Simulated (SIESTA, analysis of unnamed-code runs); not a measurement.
# Levels of V_O in MgO (Fm-3m), rung by rung (SIESTA), part 2 of 3

We place the charge-transition levels of V_O in MgO (Fm-3m) with atom-centred orbitals, then repeat the energies at other levels of method to see what holds. Model: a cell of 64 host atoms with 1 O taken out.

SIESTA 5.4.2; SIESTA numerical-orbital DFT, PBE, DZP basis, PseudoDojo 0.4.1 potentials converted to PSML; charged supercells in a uniform background, point-charge correction with alignment at far sites.

So far. Step 2 (The host's atoms): The cell keeps a pressure of -0.63 GPa at this level. Step 4 (Band edges): The gap at this level is 4.27 eV.

## Step 5: Relaxing each charge state

Level of this step: SIESTA numerical-orbital DFT, PBE, DZP basis, PseudoDojo 0.4.1 potentials converted to PSML; relaxation of all atoms of a defect supercell at fixed charge in a uniform background (SIESTA).

Each state starts from all atoms displaced at random, so that no symmetry of the ideal site is imposed. An odd electron count needs spin polarisation, and the total moment is held fixed to keep the state apart from its neighbours in spin. Basis functions without a nucleus stand at the vacant site, for electrons that may collect there. Charge +1 is shown in full.

File defect.fdf:

```
SystemName                      Mg32O31
SystemLabel                     defect
NumberOfSpecies                 3
NumberOfAtoms                   64
%block ChemicalSpeciesLabel
  1   12 Mg
  2    8 O
  3   -8 O_ghost
%endblock ChemicalSpeciesLabel
LatticeConstant                 1.0 Ang
%block LatticeVectors
     8.500000000     0.000000000     0.000000000
     0.000000000     8.500000000     0.000000000
     0.000000000     0.000000000     8.500000000
%endblock LatticeVectors
AtomicCoordinatesFormat         Fractional
%block AtomicCoordinatesAndAtomicSpecies
     0.002138450     0.005084115     0.002044721  1
    -0.004650418     0.253230833     0.251592923  1
     0.246374343     0.003923870     0.252461694  1
     0.252784059     0.250269026     0.005174815  1
    -0.004839355     0.248929493    -0.003168081  2
     0.255276338     0.000349985    -0.002576790  2
     0.244412444     0.248162092     0.250058184  2
    -0.000975128     0.004578610     0.503561956  1
    -0.004819623     0.246641908     0.749689308  1
     0.245230409     0.002413579     0.752455140  1
     0.255144362     0.247298832     0.499082774  1
     0.005357382     0.001696046     0.751738953  2
    -0.001743219     0.244410662     0.500567946  2
     0.250455140    -0.005124266     0.497147489  2
     0.249555116     0.244165970     0.749393163  2
     0.001087562     0.500405331    -0.005766714  1
     0.003124335     0.754689369     0.251688321  1
     0.246011520     0.503566454     0.247555720  1
     0.253114081     0.746203614     0.003239141  1
    -0.000091648     0.494295817     0.248566133  2
     0.000311764     0.751571956    -0.005659844  2
     0.244652715     0.500963754    -0.002253841  2
     0.250756791     0.752440696     0.244701666  2
     0.001163890     0.505603071     0.498638739  1
    -0.004203341     0.753899704     0.751313891  1
     0.252984658     0.498849905     0.745063283  1
     0.249281858     0.747089667     0.505061256  1
     0.000560774     0.495276950     0.746538727  2
     0.004043462     0.753110023     0.497070794  2
     0.249990457     0.504054280     0.504262018  2
     0.255615265     0.751643649     0.749392307  2
     0.499390845     0.002484510    -0.005297001  1
     0.499430615     0.250135514     0.244146837  1
     0.751731253    -0.003387879     0.254486325  1
     0.749470831     0.252819405     0.005135466  1
     0.501257888    -0.002876662     0.245025605  2
     0.505465759     0.249653073    -0.002146438  2
     0.750958611    -0.001271958     0.005662620  2
     0.750278928     0.250113037     0.244125351  2
     0.502098348    -0.004620016     0.502975645  1
     0.502736729     0.247261927     0.745571078  1
     0.751293149     0.005341099     0.747901785  1
     0.745453019     0.252141233     0.496943505  1
     0.496336793    -0.002520083     0.753851256  2
     0.495434113     0.253130457     0.498011285  2
     0.746210355    -0.001434911     0.495736000  2
     0.750024446     0.245782882     0.745899099  2
     0.505874424     0.499785563    -0.000217331  1
     0.504294165     0.746467057     0.248081528  1
     0.751974354     0.501311515     0.244616327  1
     0.753336653     0.747635934    -0.004228476  1
     0.497212726     0.498791130     0.255037044  2
     0.497171760     0.750385129    -0.005143424  2
     0.749990091     0.505688766    -0.001496635  2
     0.746181380     0.751404697     0.254248181  2
     0.501866439     0.505547291     0.500588253  1
     0.494287090     0.748785119     0.749300860  1
     0.753084950     0.499148092     0.754935526  1
     0.744964923     0.752500072     0.498268033  1
     0.496320941     0.502000006     0.754131172  2
     0.502718540     0.750888627     0.494859770  2
     0.755258436     0.501611936     0.497913715  2
     0.747366476     0.750293805     0.744748304  2
     0.000000000     0.000000000     0.250000000  3
%endblock AtomicCoordinatesAndAtomicSpecies
%block kgrid.MonkhorstPack
    1   0   0  0.25
    0   1   0  0.25
    0   0   1  0.25
%endblock kgrid.MonkhorstPack
XC.Functional                   GGA
XC.Authors                      PBE
PAO.BasisSize                   DZP
PAO.EnergyShift                 0.02 Ry
Mesh.Cutoff                     300 Ry
NetCharge                       1.0
Spin                            polarized
%block DM.InitSpin
     1   0.200
     2   0.200
     3   0.200
     8   0.200
    17   0.200
%endblock DM.InitSpin
Spin.Fix                        true
Spin.Total                      1.0
OccupationFunction              FD
ElectronicTemperature           0.01 eV
MaxSCFIterations                150
SCF.MustConverge                true
SCF.Mixer.Method                Pulay
SCF.Mixer.Weight                0.1
SCF.Mixer.History               10
SCF.DM.Tolerance                3.0e-4
SCF.H.Tolerance                 3.0e-3 eV
WriteForces                     true
Charge.Mulliken                 end
SaveRho                         true
SaveElectrostaticPotential      true
Charge.Hirshfeld                end
Charge.Voronoi                  end
MD.TypeOfRun                    Broyden
MD.Steps                        90
MD.MaxForceTol                  0.03 eV/Ang
MD.MaxDispl                     0.15 Ang
WriteCoorStep                   true
AtomCoorFormatOut               Fractional
%block Geometry.Constraints
  atom [64]
%endblock Geometry.Constraints
```

Run with:

```
> OMP_NUM_THREADS=1 siesta defect.fdf > defect.out
```

What it wrote:

```text
Version         : 5.4.2

                           ***********************
                           *  WELCOME TO SIESTA  *
                           ***********************

[...]
reinit: Reading from file defect.fdf

reinit: -----------------------------------------------------------------------
reinit: System Name: Mg32O31
reinit: -----------------------------------------------------------------------
reinit: System Label: defect
reinit: -----------------------------------------------------------------------

[...]
initatom: Reading input for the pseudopotentials and atomic orbitals ----------
Species number:   1 Atomic number:   12 Label: Mg
Species number:   2 Atomic number:    8 Label: O
Species number:   3 Atomic number:   -8 Label: O_ghost (floating PAOs)

[... pseudopotential checks and orbital generation ...]

prinput: Basis input

PAO.BasisType split

%block ChemicalSpeciesLabel
    1   12 Mg                      # Species index, atomic number, species label
    2    8 O                       # Species index, atomic number, species label
    3   -8 O_ghost                 # Species index, atomic number, species label
%endblock ChemicalSpeciesLabel

%block PAO.Basis                 # Define Basis set
# WARNING: This information might be incomplete!
Mg                    4                    # Species label, number of l-shells
 n=2   0   1                         # n, l, Nzeta
   2.178
   1.000
 n=3   0   2                         # n, l, Nzeta
   6.484      4.932
   1.000      1.000
 n=2   1   1                         # n, l, Nzeta
   2.393
   1.000
 n=3   1   1                         # n, l, Nzeta
   6.484
   1.000
O                     2                    # Species label, number of l-shells
 n=2   0   2                         # n, l, Nzeta
   3.254      2.220
   1.000      1.000
 n=2   1   2 P   1                   # n, l, Nzeta, Polarization, NzetaPol
   3.874      2.625
   1.000      1.000
O_ghost               2                    # Species label, number of l-shells
 n=2   0   2                         # n, l, Nzeta
   3.254      2.220
   1.000      1.000
 n=2   1   2 P   1                   # n, l, Nzeta, Polarization, NzetaPol
   3.874      2.625
   1.000      1.000
%endblock PAO.Basis

prinput: ----------------------------------------------------------------------

coor:   Atomic-coordinates input format  =     Fractional

[...]
siesta: System type = bulk

initatomlists: Number of atoms, orbitals, and projectors:     64   704   659

[... echo of the settings ...]

siesta: k-grid: Number of k-points = 1
siesta: k-points from Monkhorst-Pack grid
siesta: k-cutoff (effective) =     4.250 Ang
siesta: k-point supercell and displacements
siesta: k-grid:     1     0     0      0.250
siesta: k-grid:     0     1     0      0.250
siesta: k-grid:     0     0     1      0.250

diag: Algorithm                                     = D&C
diag: Absolute tolerance                            =  0.100E-15
diag: Orthogonalization factor                      =  0.100E-05

superc: Internal auxiliary supercell:     3 x     3 x     3  =      27
superc: Number of atoms, orbitals, and projectors:   1728  19008  17793

siesta: Constraint (1): pos
  [ 64 ]

                     ====================================
                        Begin Broyden opt. move =      0
                     ====================================

[...]
superc: Internal auxiliary supercell:     3 x     3 x     3  =      27
superc: Number of atoms, orbitals, and projectors:   1728  19008  17793

outcell: Unit cell vectors (Ang):
        8.500000    0.000000    0.000000
        0.000000    8.500000    0.000000
        0.000000    0.000000    8.500000

outcell: Cell vector modules (Ang)   :    8.500000    8.500000    8.500000
outcell: Cell angles (23,13,12) (deg):     90.0000     90.0000     90.0000
outcell: Cell volume (Ang**3)        :    614.1250
[...]
Initializing Density Matrix...

[...]
DM filled with atomic data (user-defined):
Note: For starting DM, Qtot, Tr[D*S] =        505.00000000        506.00000000

InitMesh: MESH = 90 x 90 x 90 = 729000
InitMesh: Mesh cutoff (required, used) =   300.000   309.848 Ry

[...]
iscf     Eharris(eV)        E_KS(eV)     FreeEng(eV)     dDmax     Ef_up Ef_dn(eV) dHmax(eV)
   scf:    1   -65679.266873   -65673.558651   -65673.558651  0.582475 -3.607219 -7.253865  7.745125
[...]
scf:    2   -65403.907035   -65605.673510   -65605.674058  0.344440 -3.011579 -3.348714 19.667752
[...]
scf:    3   -65719.488462   -65696.256387   -65696.256387  0.258365 -3.604220 -5.904570  2.600828
[...]
scf:    4   -65696.518567   -65696.530058   -65696.530058  0.016107 -4.570600 -5.782611  1.641292
[...]
scf:    5   -65697.111957   -65696.875774   -65696.875774  0.013113 -4.774563 -5.634970  0.633377
[...]
scf:    6   -65696.877310   -65696.876556   -65696.876556  0.000161 -4.775141 -5.633642  0.632336
[...]
scf:    7   -65696.888498   -65696.886235   -65696.886235  0.001790 -4.950271 -5.729403  0.430416
[...]
scf:    8   -65696.886804   -65696.887022   -65696.887022  0.001624 -4.927420 -5.533583  0.088066
[...]
scf:    9   -65696.887187   -65696.887117   -65696.887117  0.000247 -4.942396 -5.518224  0.060720
[...]
Number of DMs in history: 1
 DM extrapolation coefficients:
1   1.00000
New DM after history re-use:

[...]
iscf     Eharris(eV)        E_KS(eV)     FreeEng(eV)     dDmax     Ef_up Ef_dn(eV) dHmax(eV)
   scf:    1   -65698.408167   -65698.419562   -65698.419562  0.001353 -3.309672 -5.893043  0.018934
[...]
scf:    2   -65698.419185   -65698.419464   -65698.419464  0.000329 -3.309486 -5.893057  0.041405
[...]
scf:    3   -65698.419628   -65698.419588   -65698.419588  0.000225 -3.309185 -5.892627  0.001317
     spin moment: {S} , |S| = {        0.0        0.0    1.00000 }     1.00000

SCF Convergence by DM+H criterion
[...]
SCF cycle converged after 3 iterations

[...]
siesta: E_KS(eV) =           -65698.4196

siesta: Atomic forces (eV/Ang):
     1    0.001364   -0.008986    0.003759
     2    0.004679   -0.006419   -0.001390
     3   -0.003192   -0.001356   -0.001295
     4    0.007892    0.000544   -0.005183
     5    0.000881   -0.000068   -0.007775
     6    0.002949   -0.000879   -0.007513
     7    0.006493   -0.001083   -0.002325
     8    0.001293   -0.007861   -0.005435
     9    0.003477    0.005432    0.006273
    10   -0.012124   -0.000656   -0.023130
[...]
60   -0.005402    0.006824    0.004015
    61    0.002553    0.004350    0.003436
    62    0.002558   -0.008105    0.003931
    63   -0.006088   -0.002639   -0.002818
    64    0.000811   -0.002248    0.001602
   Tot   -0.003926   -0.013872   -0.003241
   Max    0.023130
   Res    0.005706    sqrt( Sum f_i^2 / 3N )
   Max    0.023130    constrained

Stress tensor Voigt[x,y,z,yz,xz,xy] (kbar):       -9.21       -9.15       -9.46        1.06        0.98        1.05
[...]
outcoor: Relaxed atomic coordinates (fractional):
   -0.00003939    0.00017264   -0.01108233   1       1  Mg
   -0.00026304    0.26040686    0.24929582   1       2  Mg
    0.26001828    0.00011174    0.24930550   1       3  Mg
    0.24970286    0.25015349   -0.00052623   1       4  Mg
   -0.00013437    0.24791400    0.00217696   2       5  O
    0.24768706    0.00012264    0.00225860   2       6  O
    0.24740064    0.24785540    0.24937999   2       7  O
   -0.00006519    0.00019083    0.51034272   1       8  Mg
   -0.00016243    0.25199953    0.74894765   1       9  Mg
    0.25205506    0.00006603    0.74974392   1      10  Mg
    0.24972607    0.24983292    0.49918078   1      11  Mg
   -0.00008966    0.00031622    0.74950378   2      12  O
   -0.00029237    0.24780681    0.49641816   2      13  O
    0.24759365    0.00009315    0.49660123   2      14  O
    0.24924791    0.24930517    0.74932275   2      15  O
    0.00003176    0.50011085   -0.00111860   1      16  Mg
    0.00008575    0.74063659    0.24902243   1      17  Mg
[...]
-0.00006376    0.50040611    0.24932855   2      20  O
    0.00023895    0.75261759    0.00195438   2      21  O
    0.24939909    0.49994502    0.00001327   2      22  O
[...]
0.75030871    0.75039467   -0.00076456   1      51  Mg
[...]
0.75233598    0.75260535    0.24913050   2      55  O
    0.49991563    0.50002519    0.49988030   1      56  Mg
    0.50009557    0.74903062    0.74912390   1      57  Mg
    0.74922492    0.50023622    0.74898863   1      58  Mg
    0.74995763    0.75032537    0.49902813   1      59  Mg
    0.50004954    0.49991510    0.74917412   2      60  O
    0.49993783    0.75058822    0.49828052   2      61  O
    0.75047595    0.50038663    0.49823504   2      62  O
    0.75075016    0.75086341    0.74926397   2      63  O
    0.00000000    0.00000000    0.25000000   3      64  O_ghost

[...]
siesta: Final energy (eV):
siesta:  Band Struct. =  -16762.811699
siesta:       Kinetic =   39092.067355
siesta:       Hartree =   18440.568851
[...]
siesta:         Exch. =   -9920.921227
siesta:         Corr. =    -600.956681
[...]
siesta:   Exch.-corr. =  -10521.877908
siesta:  Ion-electron =  -79706.958100
siesta:       Ion-ion =  -33002.219785
[...]
siesta:         Total =  -65698.419588
siesta:      Fermi_up =      -3.309185
siesta:      Fermi_dn =      -5.892627

siesta: Stress tensor (static) (eV/Ang**3):
siesta:    -0.005749    0.000657    0.000614
siesta:     0.000657   -0.005712    0.000662
siesta:     0.000614    0.000662   -0.005905

siesta: Cell volume =        614.125000 Ang**3

siesta: Pressure (static):
siesta:                Solid            Molecule  Units
siesta:           0.00006304          0.00006302  Ry/Bohr**3
siesta:           0.00578847          0.00578624  eV/Ang**3
siesta:           9.27415821          9.27057101  kBar

[...]
mulliken: Qtot =      253.000

[...]
mulliken: Qtot =      252.000

Mulliken Atomic Populations:
Atom #   charge [q] valence [e]      Sz [e]  Species
     1     0.454919    9.545081    0.118957  Mg
     2     0.454932    9.545068    0.120447  Mg
     3     0.454852    9.545148    0.120457  Mg
     4     0.494434    9.505566   -0.010372  Mg
     5    -0.456150    6.456150    0.017424  O
     6    -0.456304    6.456304    0.017499  O
     7    -0.458202    6.458202    0.022641  O
     8     0.456655    9.543345    0.116736  Mg
     9     0.490357    9.509643    0.003958  Mg
    10     0.490375    9.509625    0.003968  Mg
    11     0.492359    9.507641   -0.007890  Mg
    12    -0.504586    6.504586   -0.000198  O
    13    -0.457777    6.457777    0.022713  O
    14    -0.457531    6.457531    0.022720  O
    15    -0.466665    6.466665    0.001097  O
    16     0.492344    9.507656    0.004001  Mg
    17     0.453038    9.546962    0.122067  Mg
[...]
20    -0.508285    6.508285   -0.000202  O
    21    -0.458087    6.458087    0.022799  O
    22    -0.466973    6.466973    0.001223  O
[...]
51     0.492552    9.507448   -0.007973  Mg
[...]
55    -0.458049    6.458049    0.022657  O
    56     0.489992    9.510008   -0.001183  Mg
    57     0.488239    9.511761   -0.001189  Mg
    58     0.488126    9.511874   -0.001190  Mg
    59     0.494222    9.505778   -0.010311  Mg
    60    -0.476617    6.476617    0.000103  O
    61    -0.466595    6.466595    0.001215  O
    62    -0.467008    6.467008    0.001217  O
    63    -0.466667    6.466667    0.001098  O
    64     5.996006    0.003994    0.053305  O_ghost
 Total     7.000000                1.000000

[...]
Job completed
```

The steps and moves of this run count from the displaced start.

Relaxation path:

| step | energy less that of the first step (eV) | largest force (eV/Å) |
| --- | --- | --- |
| 0 | 0.0000 | 2.2559 |
| 1 | -0.8399 | 1.4188 |
| 2 | -1.3934 | 0.3566 |
| 3 | -1.4802 | 0.2350 |
| 4 | -1.5168 | 0.1152 |
| 5 | -1.5260 | 0.0766 |
| 6 | -1.5299 | 0.0440 |
| 7 | -1.5316 | 0.0317 |
| 8 | -1.5322 | 0.0261 |

The atoms that moved most (Å):

| atom | dx | dy | dz | length |
| --- | --- | --- | --- | --- |
| Mg17 | -0.026 | -0.119 | -0.023 | 0.124 |
| Mg3 | 0.116 | -0.032 | -0.027 | 0.123 |
| Mg1 | -0.018 | -0.041 | -0.112 | 0.120 |
| Mg34 | -0.103 | 0.032 | -0.044 | 0.116 |
| O6 | -0.064 | -0.001 | 0.041 | 0.076 |
| Mg2 | 0.037 | 0.062 | -0.020 | 0.075 |
| O55 | 0.053 | 0.011 | -0.044 | 0.069 |
| Mg8 | 0.008 | -0.037 | 0.058 | 0.069 |

The atoms nearest to the centre after the run:

| atom | distance (Å) |
| --- | --- |
| Mg17 | 2.205 |
| Mg3 | 2.210 |
| Mg8 | 2.213 |
| Mg34 | 2.213 |
| Mg2 | 2.213 |
| Mg1 | 2.219 |
| O29 | 2.967 |
| O14 | 2.970 |
| O13 | 2.971 |
| O46 | 2.972 |
| O55 | 2.976 |
| O7 | 2.977 |
| O38 | 2.978 |
| O6 | 2.978 |
| O21 | 2.978 |
| O23 | 2.979 |

Energies on the run's own zero. States near gap, by row:

| spin | k | band | energy (eV) | filled by count |
| --- | --- | --- | --- | --- |
| up | 0 | 249 | -6.41 | 1 |
| up | 0 | 250 | -6.409 | 1 |
| up | 0 | 251 | -6.161 | 1 |
| up | 0 | 252 | -6.16 | 1 |
| up | 0 | 253 | -4.242 | 1 |
| up | 0 | 254 | -0.7524 | 0 |
| up | 0 | 255 | 0.0981 | 0 |
| up | 0 | 256 | 0.1029 | 0 |
| up | 0 | 257 | 0.6122 | 0 |
| down | 0 | 248 | -6.404 | 1 |
| down | 0 | 249 | -6.403 | 1 |
| down | 0 | 250 | -6.402 | 1 |
| down | 0 | 251 | -6.152 | 1 |
| down | 0 | 252 | -6.151 | 1 |
| down | 0 | 253 | -2.883 | 0 |
| down | 0 | 254 | -0.6113 | 0 |
| down | 0 | 255 | 0.4129 | 0 |
| down | 0 | 256 | 0.4146 | 0 |

The states that were run, at one point at (¼, ¼, ¼), on 1 MPI rank of Intel Xeon at 2.80GHz (Skylake/Cascade Lake), shared host:

| charge | moment (μB) | outcome | structures computed | largest displacement of a host atom from its site (Å) | lowest empty less highest filled level (eV) |
| --- | --- | --- | --- | --- | --- |
| 0 | 0 | converged | 8 | 0.02 | 2.96 |
| +2 | 0 | converged | 9 | 0.17 | 2.57 |
| +1 | 1 | converged | 9 | 0.09 | 1.36 |

Against the host's sites the lattice moves most at charge +2 (0.17 Å); the smallest move among the states is 0.02 Å.

(Part 2 of 3 ends here.)

[Logs are printed without paths, hosts, clocks, repeated set-up lines and the standing remarks that a program may print on its own settings, such as how far it seeks lower states.]

[Hosts, paths, dates, database ids (printed as entryN), source tags and the programs' standing remarks are cut or masked in the printed files.]

[For some hosts the program warned that the k-mesh of the response run may be too coarse for force constants and the static dielectric constant; such warnings are not shown here.]

[Charge tables in the logs are Mulliken or Hirshfeld populations, whose sizes and signs can differ; where basis functions stand at a vacancy, SIESTA counts their charge against the missing atom's valence.]

[In relaxation paths of CP2K, step 0 can be the structure after the first move, since the trajectory file begins there, and the last row can be the final structure solved once more.]
